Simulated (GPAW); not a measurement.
**1 ML Cr on Ta(110), 3 substrate layers: which magnetic order is lowest**

Wanted: the moments of 1 ML Cr on Ta(110), 3 substrate layers and the energy of each order that was tried.

Program: GPAW 26.7.0. Level of theory: PBE; plane waves with GPAW's PAW setups, scalar-relativistic. Results are calculated unless marked as measured.

### Step 1. Starting point

The cell holds 4 atoms: 3 Ta and 1 Cr. Its edges and angles: a = 2.860 Å, b = 2.860 Å, c = 20.819 Å, α = 90.0°, β = 90.0°, γ = 109.5°. pseudomorphic film on the substrate's lattice, hard-sphere layer spacings, unrelaxed, 14 A of vacuum. Vacuum lies along c.

### Step 2. Run 1 (ferro +)

The parallel start comes first: it fits the smallest cell, keeps the most symmetry and shows whether parallel moments form.

The input, order1.py:

```python
import json
import numpy as np
from ase import Atoms
from ase.parallel import paropen, parprint
from gpaw import GPAW

atoms = Atoms(['Ta', 'Ta', 'Ta', 'Cr'],
    cell=[[1.65128, -2.335263, 0.0],
         [1.65128, 2.335263, 0.0],
         [0.0, 0.0, 20.819396]],
    scaled_positions=[[0.0, 0.0, 0.336225],
         [0.5, 0.5, 0.448393],
         [0.0, 0.0, 0.56056],
         [0.5, 0.5, 0.663775]],
    pbc=True,
    magmoms=[0.0, 0.0, 0.0, 2.5])
atoms.calc = GPAW(mode={'name': 'pw', 'ecut': 500},
    xc='PBE',
    kpts={'size': (12, 12, 1), 'gamma': True},
    occupations={'name': 'fermi-dirac', 'width': 0.05},
    convergence={'density': 1e-05, 'energy': 1e-05},
    maxiter=250,
    symmetry={'tolerance': 1e-4},
    txt='order1.txt')
e = atoms.get_potential_energy(force_consistent=True)
res = {'free_energy': e, 'energy_sigma0': atoms.get_potential_energy(), 'fermi_energy': atoms.calc.get_fermi_level()}
res['moments'] = atoms.get_magnetic_moments().tolist()
res['total'] = atoms.get_magnetic_moment()
parprint('site moments (muB):', np.round(res['moments'], 3))
parprint(f"total moment: {res['total']:.3f} muB")
parprint(f'free energy: {e:.6f} eV')
atoms.calc.write('order1.gpw')
with paropen('results.json', 'w') as f:
    json.dump(res, f)
```

Launch:

```
> OMP_NUM_THREADS=1 mpirun -n 4 gpaw python order1.py > order1.log
```

Numbers of over 12 decimals in the logs are rounded to 6 here.

The program printed:

```text
site moments (muB): [-0.012  0.006 -0.279  2.927]
total moment: 3.121 muB
free energy: -36.165549 eV

--- order1.txt ---
Input parameters:
  mode=PW(ecut=500),
  convergence={'density': 1e-05, 'energy': 1e-05},
  kpts=MonkhorstPack(size=(12, 12, 1), gamma=True),
  maxiter=250,
  occupations=Occupations(name='fermi-dirac', width=0.05),
  symmetry=Symmetry(tolerance=0.0001),
  xc=XC(name='PBE')

Diagonalizing LCAO Hamiltonian
Converting LCAO to pw mode

           Cr

       Ta

           Ta

       Ta

Atoms  # Å, Bohr magnetons
|   | symbol |        x |        y |         z |    initial magnetic moments |
|---|--------|----------|----------|-----------|-----------------------------|
| 0 |     Ta | 0.000000 | 0.000000 |  7.000001 | ( 0.0000,  0.0000,  0.0000) |
| 1 |     Ta | 1.651280 | 0.000000 |  9.335271 | ( 0.0000,  0.0000,  0.0000) |
| 2 |     Ta | 0.000000 | 0.000000 | 11.670521 | ( 0.0000,  0.0000,  0.0000) |
| 3 |     Cr | 1.651280 | 0.000000 | 13.819395 | ( 0.0000,  0.0000,  2.5000) |

Unit cell  # Å
| periodic |        x |         y |         z |   lengths |     angles |
|----------|----------|-----------|-----------|-----------|------------|
|      yes | 1.651280 | -2.335263 |  0.000000 |  2.860101 |  90.000000 |
|      yes | 1.651280 |  2.335263 |  0.000000 |  2.860101 |  90.000000 |
|      yes | 0.000000 |  0.000000 | 20.819396 | 20.819396 | 109.471231 |

Number of symmetries: 4

BZ-sampling:
  Number of BZ points: 144
  Number of IBZ points: 43

  Monkhorst-Pack size: [12, 12, 1]
  Monkhorst-Pack shift: [0.041667, 0.041667, 0.0]

K-points  # in reciprocal-cell coordinates
|     |                                coordinates |     weight |
|-----|--------------------------------------------|------------|
|   0 | ( -0.00000000,  -0.00000000,   0.00000000) | 0.00694444 |
|   1 | (  0.08333333,  -0.08333333,   0.00000000) | 0.01388889 |
|   2 | (  0.08333333,  -0.00000000,   0.00000000) | 0.02777778 |
|   3 | (  0.08333333,   0.08333333,   0.00000000) | 0.01388889 |
|   4 | (  0.16666667,  -0.16666667,   0.00000000) | 0.01388889 |
|   5 | (  0.16666667,  -0.08333333,   0.00000000) | 0.02777778 |
|   6 | (  0.16666667,  -0.00000000,   0.00000000) | 0.02777778 |
|   7 | (  0.16666667,   0.08333333,   0.00000000) | 0.02777778 |
|   8 | (  0.16666667,   0.16666667,   0.00000000) | 0.01388889 |
|   9 | (  0.25000000,  -0.25000000,   0.00000000) | 0.01388889 |
| ... |                                            |            |
|  42 | (  0.50000000,   0.50000000,   0.00000000) | 0.00694444 |

Plane wave coefficients: 4100
Cutoff: 500.0 eV

Spin-components: 2 (collinear spins)
Bands:           33
Projectors:      24
Spin-degeneracy: 1
Datatype:        complex128

Parallelization:
  kpt:    4
  domain: 1
  band:   1

Density:
  Valence electrons: 45.0
  Components: 2
  Grid points: [ 15  15 108]
  Charge: 0.0  # |e|

Potential:
  Grid points: [ 15  15 108]

species:
  Ta:
    name:    Tantalum
    Z:       73.0
    valence: 13
    core:    60
    charge:  0.0  # [|e|]
    compensation charges:
      type: gauss
      rc: 0.42  # [Å]
      lmax: 2
    cutoffs:
      filter: 2.36  # [Å]
      core: 3.45  # [Å]
    projectors
    | kind |    occ | energy [eV] | rcut [Å] |
    |------|--------|-------------|----------|
    |   5s |  2.000 |     -72.790 |    1.365 |
    |   6s |  2.000 |      -5.429 |    1.365 |
    |   5p |  6.000 |     -39.427 |    1.349 |
    |   6p |  0.000 |      -1.396 |    1.349 |
    |   5d |  3.000 |      -3.603 |    1.307 |
    |    d |        |      23.609 |    1.307 |

    Using partial waves for Ta as LCAO basis

  Cr:
    name:    Chromium
    Z:       24.0
    valence: 6
    core:    18
    charge:  0.0  # [|e|]
    compensation charges:
      type: gauss
      rc: 0.35  # [Å]
      lmax: 2
    cutoffs:
      filter: 2.14  # [Å]
      core: 3.04  # [Å]
    projectors
    | kind |    occ | energy [eV] | rcut [Å] |
    |------|--------|-------------|----------|
    |   4s |  1.000 |      -4.007 |    1.164 |
    |   4p |  0.000 |      -0.989 |    1.217 |
    |   3d |  5.000 |      -2.913 |    1.111 |
    |    s |        |      23.205 |    1.164 |
    |    p |        |      26.223 |    1.217 |
    |    d |        |      24.299 |    1.111 |

    Using partial waves for Cr as LCAO basis

Reference energy: -1301099.701652  # eV

eigensolver:
  PPCG
  Converge bands: occupied
  niter=2

density mixing:
  MSR1-Mixer
  Pratt-step length: 0.05
  Maximum mixing coefficient: 0.75
  Old densities: 10
  SVD Regularization: 0.005
  Good broyden scale: 1.0
  Trust region scale: 1.0
  Backstep threshold: 4.0
  History deletion threshold: 6.0
  Fourier metric: weight=20.0, sigma=0.015

occupation numbers:
  Fermi-Dirac:
    width: 0.0500  # eV

poisson solver:
  ecut: 4000.0  # eV

xc functional:
  name: PBE with 2 nearest neighbor stencil

convergence criteria:
- Maximum integral of absolute [dens]ity change: 1e-05 electrons / valence electron
- Maximum [total energy] change in last 3 cyles: 1e-05 eV / valence electron
- Maximum integral of absolute [eigenst]ate change: 4e-08 eV^2 / valence electron
maximum number of iterations: 250

SCF iterations
|iter     |      energy | eigst |  dens |  magmom |
|---------|-------------|-------|-------|---------|
|iter:   1|       0s |  -42.714182 | +0.03 |       |  +2.4878|
|iter:   2|       8s |  -82.864932 | +0.60 | -0.70 |  +2.4332|
|iter:   3|      15s |  -38.136224 | -0.04 | -0.38 |  +2.4313|
|iter:   4|      22s |  -37.041834 | -0.70 | -0.93 |  +2.4271|
|iter:   5|      29s |  -37.036093 | -0.95 | -1.04 |  +2.3619|
|iter:   6|      36s |  -36.535074 | -1.74 | -0.98 |  +2.3456|
|iter:   7|      43s |  -36.309634 | -1.57 | -1.06 |  +2.2884|
|iter:   8|      50s |  -36.045736 | -1.97 | -1.19 |  +2.2451|
|iter:   9|      58s |  -36.385106 | -1.99 | -1.37 |  +2.2091|
|iter:  10|      65s |  -36.265024 | -1.74 | -1.22 |  +2.1559|
[... 21 iterations left out ...]
|iter:  32|     222s |  -36.146022c| -5.15 | -3.19 |  +3.1242|
|iter:  33|     229s |  -36.146039c| -5.40 | -3.15 |  +3.1235|
|iter:  34|     236s |  -36.146028c| -6.19 | -3.52 |  +3.1245|
|iter:  35|     243s |  -36.146033c| -6.61 | -3.78 |  +3.1238|
|iter:  36|     251s |  -36.146056c| -6.90 | -4.03 |  +3.1226|
|iter:  37|     258s |  -36.146036c| -7.04 | -3.70 |  +3.1224|
|iter:  38|     265s |  -36.146040c| -7.58c| -4.26 |  +3.1219|
|iter:  39|     268s |  -36.146041c| -7.72c| -4.72 |  +3.1215|
|iter:  40|     272s |  -36.146041c| -7.97c| -4.85 |  +3.1215|
|iter:  41|     275s |  -36.146041c| -8.42c| -5.11c|  +3.1213|

Converged in 41 steps
Energy contributions relative to reference atoms: (reference = -1301099.701652)

Energy contributions:
  Kinetic:           4.698746
  Coulomb:         -11.037983
  Zero:             -0.686798
  External:          0.000000
  Xc:              -29.100498
  Entropy:          -0.039016
  Spinorbit:         0.000000
  ----------------------------
  Free energy:     -36.165549
  Extrapolated:    -36.146041

dipole moment: (-23.733310, 0.000000, 0.114750)  # |e|*Ang

Total magnetic moment: (0.000000, 0.000000, 3.121320)

Local magnetic moments
|        x |        y |         z |
|----------|----------|-----------|
| 0.000000 | 0.000000 | -0.011524 |  # Ta   0
| 0.000000 | 0.000000 |  0.006243 |  # Ta   1
| 0.000000 | 0.000000 | -0.278841 |  # Ta   2
| 0.000000 | 0.000000 |  2.926652 |  # Cr   3

Fermi level: 2.584
Eigenvalues  # (at kpt = [-0.000, -0.000, 0.000])
| band index |      eig [eV] | occ [0-1] |      eig [eV] | occ [0-1] |
|------------|---------------|-----------|---------------|-----------|
|          0 |       -64.812 |     1.000 |       -64.817 |     1.000 |
|        ... |               |           |               |           |
|         14 |        -2.231 |     1.000 |        -2.129 |     1.000 |
|         15 |        -1.729 |     1.000 |        -0.980 |     1.000 |
|         16 |         0.494 |     1.000 |         1.080 |     1.000 |
|         17 |         1.057 |     1.000 |         1.672 |     1.000 |
|         18 |         1.264 |     1.000 |         2.147 |     1.000 |
|         19 |         1.632 |     1.000 |         2.630 |     0.287 |
|         20 |         1.896 |     1.000 |         2.830 |     0.007 |
|         21 |         2.019 |     1.000 |         2.979 |     0.000 |
|         22 |         2.226 |     0.999 |         3.451 |     0.000 |
|         23 |         2.258 |     0.999 |         3.532 |     0.000 |
|         24 |         2.762 |     0.028 |         3.550 |     0.000 |
|         25 |         2.859 |     0.004 |         3.945 |     0.000 |
|         26 |         3.241 |     0.000 |         4.656 |     0.000 |
|         27 |         3.490 |     0.000 |         4.941 |     0.000 |
|         28 |         4.043 |     0.000 |         5.155 |     0.000 |
|        ... |               |           |               |           |
|         32 |         6.303 |     0.000 |         6.552 |     0.000 |

No gap
No difference between direct/indirect transitions
```

It took 4.8 min on 4 MPI ranks of Arm Neoverse N1, shared host; peak memory 1.1 GiB; 19 min of CPU time.

Spin moment in the augmentation sphere by atom:

```csv
atom,spin moment in the augmentation sphere (μB)
Ta1,-0.01
Ta2,0.01
Ta3,-0.28
Cr4,2.93
```

Read from the output:

| Item | Value |
| --- | --- |
| magnetization | 3.121 μB |
| final state | ferromagnetic |

After 41 cycles the largest moment stands at 2.93 μB.

### Step 3. Run 2 (antiferro q=(0,1/2,0) +-)

Reversing part of the moments tests the sign of the couplings between them.

The cell is doubled to 8 atoms to hold this order. Its mesh is chosen so that both cells sample the same points.

The input, order2.py:

```python
import json
import numpy as np
from ase import Atoms
from ase.parallel import paropen, parprint
from gpaw import GPAW

atoms = Atoms(['Ta', 'Ta', 'Ta', 'Ta', 'Ta', 'Ta', 'Cr', 'Cr'],
    cell=[[1.65128, -2.335263, 0.0],
         [3.30256, 4.670526, 0.0],
         [0.0, 0.0, 20.819396]],
    scaled_positions=[[0.0, 0.0, 0.336225],
         [0.0, 0.5, 0.336225],
         [0.5, 0.25, 0.448393],
         [0.5, 0.75, 0.448393],
         [0.0, 0.0, 0.56056],
         [0.0, 0.5, 0.56056],
         [0.5, 0.25, 0.663775],
         [0.5, 0.75, 0.663775]],
    pbc=True,
    magmoms=[0.0, 0.0, 0.0, 0.0, 0.0, 0.0, 2.5, -2.5])
atoms.calc = GPAW(mode={'name': 'pw', 'ecut': 500},
    xc='PBE',
    kpts={'size': (12, 6, 1), 'gamma': True},
    occupations={'name': 'fermi-dirac', 'width': 0.05},
    convergence={'density': 1e-05, 'energy': 1e-05},
    maxiter=250,
    symmetry={'tolerance': 1e-4},
    txt='order2.txt')
e = atoms.get_potential_energy(force_consistent=True)
res = {'free_energy': e, 'energy_sigma0': atoms.get_potential_energy(), 'fermi_energy': atoms.calc.get_fermi_level()}
res['moments'] = atoms.get_magnetic_moments().tolist()
res['total'] = atoms.get_magnetic_moment()
parprint('site moments (muB):', np.round(res['moments'], 3))
parprint(f"total moment: {res['total']:.3f} muB")
parprint(f'free energy: {e:.6f} eV')
atoms.calc.write('order2.gpw')
with paropen('results.json', 'w') as f:
    json.dump(res, f)
```

Launch:

```
> OMP_NUM_THREADS=1 mpirun -n 4 gpaw python order2.py > order2.log
```

The program printed:

```text
site moments (muB): [ 0.     0.     0.024 -0.024  0.     0.     2.949 -2.949]
total moment: 0.000 muB
free energy: -72.652073 eV

--- order2.txt ---
Input parameters:
  mode=PW(ecut=500),
  convergence={'density': 1e-05, 'energy': 1e-05},
  kpts=MonkhorstPack(size=(12, 6, 1), gamma=True),
  maxiter=250,
  occupations=Occupations(name='fermi-dirac', width=0.05),
  symmetry=Symmetry(tolerance=0.0001),
  xc=XC(name='PBE')

Diagonalizing LCAO Hamiltonian
Converting LCAO to pw mode

                 Cr
           Cr
             Ta

       Ta
                 Ta

           Ta
             Ta
       Ta

Atoms  # Å, Bohr magnetons
|   | symbol |        x |        y |         z |    initial magnetic moments |
|---|--------|----------|----------|-----------|-----------------------------|
| 0 |     Ta | 0.000000 | 0.000000 |  7.000001 | ( 0.0000,  0.0000,  0.0000) |
| 1 |     Ta | 1.651280 | 2.335263 |  7.000001 | ( 0.0000,  0.0000,  0.0000) |
| 2 |     Ta | 1.651280 | 0.000000 |  9.335271 | ( 0.0000,  0.0000,  0.0000) |
| 3 |     Ta | 3.302560 | 2.335263 |  9.335271 | ( 0.0000,  0.0000,  0.0000) |
| 4 |     Ta | 0.000000 | 0.000000 | 11.670521 | ( 0.0000,  0.0000,  0.0000) |
| 5 |     Ta | 1.651280 | 2.335263 | 11.670521 | ( 0.0000,  0.0000,  0.0000) |
| 6 |     Cr | 1.651280 | 0.000000 | 13.819395 | ( 0.0000,  0.0000,  2.5000) |
| 7 |     Cr | 3.302560 | 2.335263 | 13.819395 | ( 0.0000,  0.0000, -2.5000) |

Unit cell  # Å
| periodic |        x |         y |         z |   lengths |     angles |
|----------|----------|-----------|-----------|-----------|------------|
|      yes | 1.651280 | -2.335263 |  0.000000 |  2.860101 |  90.000000 |
|      yes | 3.302560 |  4.670526 |  0.000000 |  5.720202 |  90.000000 |
|      yes | 0.000000 |  0.000000 | 20.819396 | 20.819396 | 109.471231 |

Number of symmetries: 1

BZ-sampling:
  Number of BZ points: 72
  Number of IBZ points: 38

  Monkhorst-Pack size: [12, 6, 1]
  Monkhorst-Pack shift: [0.041667, 0.083333, 0.0]

Plane wave coefficients: 8196
Cutoff: 500.0 eV

Spin-components: 2 (collinear spins)
Bands:           58
Projectors:      48
Spin-degeneracy: 1
Datatype:        complex128

Parallelization:
  kpt:    4
  domain: 1
  band:   1

Density:
  Valence electrons: 90.0
  Components: 2
  Grid points: [ 15  30 108]
  Charge: 0.0  # |e|

Potential:
  Grid points: [ 15  30 108]

[... setups left out ...]
Reference energy: -2602199.403305  # eV

eigensolver:
  PPCG
  Converge bands: occupied
  niter=2

density mixing:
  MSR1-Mixer
  Pratt-step length: 0.05
  Maximum mixing coefficient: 0.75
  Old densities: 10
  SVD Regularization: 0.005
  Good broyden scale: 1.0
  Trust region scale: 1.0
  Backstep threshold: 4.0
  History deletion threshold: 6.0
  Fourier metric: weight=20.0, sigma=0.015

occupation numbers:
  Fermi-Dirac:
    width: 0.0500  # eV

poisson solver:
  ecut: 4000.0  # eV

xc functional:
  name: PBE with 2 nearest neighbor stencil

convergence criteria:
- Maximum integral of absolute [dens]ity change: 1e-05 electrons / valence electron
- Maximum [total energy] change in last 3 cyles: 1e-05 eV / valence electron
- Maximum integral of absolute [eigenst]ate change: 4e-08 eV^2 / valence electron
maximum number of iterations: 250

SCF iterations
|iter     |      energy | eigst |  dens |  magmom |
|---------|-------------|-------|-------|---------|
|iter:   1|       0s |  -85.510424 | +0.11 |       |  +0.0000|
|iter:   2|      27s | -159.914850 | +1.01 | -0.71 |  +0.0000|
|iter:   3|      53s |  -78.682349 | -0.03 | -0.46 |  +0.0000|
|iter:   4|      83s |  -74.745665 | -0.14 | -0.89 |  +0.0000|
|iter:   5|     109s |  -73.902561 | -0.65 | -0.99 |  +0.0000|
|iter:   6|     135s |  -72.741607 | -1.46 | -1.06 |  +0.0000|
|iter:   7|     161s |  -72.757755 | -1.44 | -1.22 |  +0.0000|
|iter:   8|     187s |  -72.380245 | -2.24 | -1.26 |  +0.0000|
|iter:   9|     213s |  -72.521658 | -1.90 | -1.40 |  +0.0000|
|iter:  10|     240s |  -72.438928 | -1.91 | -1.40 |  +0.0000|
[... 17 iterations left out ...]
|iter:  28|     710s |  -72.604188c| -5.51 | -3.82 |  +0.0000|
|iter:  29|     736s |  -72.604200c| -6.28 | -3.88 |  +0.0000|
|iter:  30|     762s |  -72.604188c| -6.28 | -3.98 |  +0.0000|
|iter:  31|     787s |  -72.604202c| -6.26 | -3.93 |  +0.0000|
|iter:  32|     813s |  -72.604198c| -6.59 | -4.09 |  +0.0000|
|iter:  33|     841s |  -72.604199c| -7.22 | -4.46 |  -0.0000|
|iter:  34|     867s |  -72.604198c| -7.52c| -4.36 |  +0.0000|
|iter:  35|     879s |  -72.604200c| -7.66c| -4.84 |  +0.0000|
|iter:  36|     891s |  -72.604199c| -7.50c| -4.60 |  +0.0000|
|iter:  37|     904s |  -72.604199c| -8.44c| -5.26c|  +0.0000|

Converged in 37 steps
Energy contributions relative to reference atoms: (reference = -2602199.403305)

Energy contributions:
  Kinetic:           5.519374
  Coulomb:         -19.000772
  Zero:             -1.368464
  External:          0.000000
  Xc:              -57.706462
  Entropy:          -0.095749
  Spinorbit:         0.000000
  ----------------------------
  Free energy:     -72.652073
  Extrapolated:    -72.604199

dipole moment: (-23.732587, -33.562985, 0.168255)  # |e|*Ang

Total magnetic moment: (0.000000, 0.000000, 0.000002)

Local magnetic moments
|        x |        y |         z |
|----------|----------|-----------|
| 0.000000 | 0.000000 |  0.000000 |  # Ta   0
| 0.000000 | 0.000000 |  0.000000 |  # Ta   1
| 0.000000 | 0.000000 |  0.024409 |  # Ta   2
| 0.000000 | 0.000000 | -0.024410 |  # Ta   3
| 0.000000 | 0.000000 |  0.000001 |  # Ta   4
| 0.000000 | 0.000000 |  0.000001 |  # Ta   5
| 0.000000 | 0.000000 |  2.949472 |  # Cr   6
| 0.000000 | 0.000000 | -2.949478 |  # Cr   7

Fermi level: 2.487
Eigenvalues  # (at kpt = [-0.000, 0.000, 0.000])
| band index |      eig [eV] | occ [0-1] |      eig [eV] | occ [0-1] |
|------------|---------------|-----------|---------------|-----------|
|          0 |       -64.898 |     1.000 |       -64.898 |     1.000 |
|        ... |               |           |               |           |
|         36 |         1.066 |     1.000 |         1.066 |     1.000 |
|         37 |         1.412 |     1.000 |         1.412 |     1.000 |
|         38 |         1.591 |     1.000 |         1.591 |     1.000 |
|         39 |         1.864 |     1.000 |         1.864 |     1.000 |
|         40 |         1.927 |     1.000 |         1.927 |     1.000 |
|         41 |         2.105 |     1.000 |         2.105 |     1.000 |
|         42 |         2.125 |     0.999 |         2.125 |     0.999 |
|         43 |         2.390 |     0.874 |         2.390 |     0.874 |
|         44 |         2.682 |     0.020 |         2.682 |     0.020 |
|         45 |         2.796 |     0.002 |         2.796 |     0.002 |
|         46 |         3.035 |     0.000 |         3.035 |     0.000 |
|         47 |         3.084 |     0.000 |         3.084 |     0.000 |
|         48 |         3.175 |     0.000 |         3.175 |     0.000 |
|         49 |         3.476 |     0.000 |         3.476 |     0.000 |
|         50 |         3.570 |     0.000 |         3.570 |     0.000 |
|         51 |         3.743 |     0.000 |         3.743 |     0.000 |
|        ... |               |           |               |           |
|         57 |         5.960 |     0.000 |         5.960 |     0.000 |

No gap
No difference between direct/indirect transitions
```

Elapsed: 16 min, on 4 MPI ranks; peak memory 1.9 GiB.

Spin moment in the augmentation sphere by atom:

```csv
atom,spin moment in the augmentation sphere (μB)
Ta1,0.00
Ta2,0.00
Ta3,0.02
Ta4,-0.02
Ta5,0.00
Ta6,0.00
Cr7,2.95
Cr8,-2.95
```

This step gave:

```yaml
magnetization: 0 μB
final_state: antiferromagnetic
```

It lies 160 meV a seeded atom under the first start, and its largest moment is 2.95 μB against 2.93 μB.

(Continued in part 2 of 2.)

[Logs and program files are shortened in this print: banners, set-up blocks, solver, clock and traceback lines can be left out without a mark of their own.]

[Logs are printed without paths, hosts, clocks, repeated set-up lines and the standing remarks that a program may print on its own settings, such as how far it seeks lower states.]

[Hosts, paths, dates, database ids (printed as entryN), source tags and the programs' standing remarks are cut or masked in the printed files.]

[Where a cell is said to come from a database of computed structures, the database is the Materials Project.]
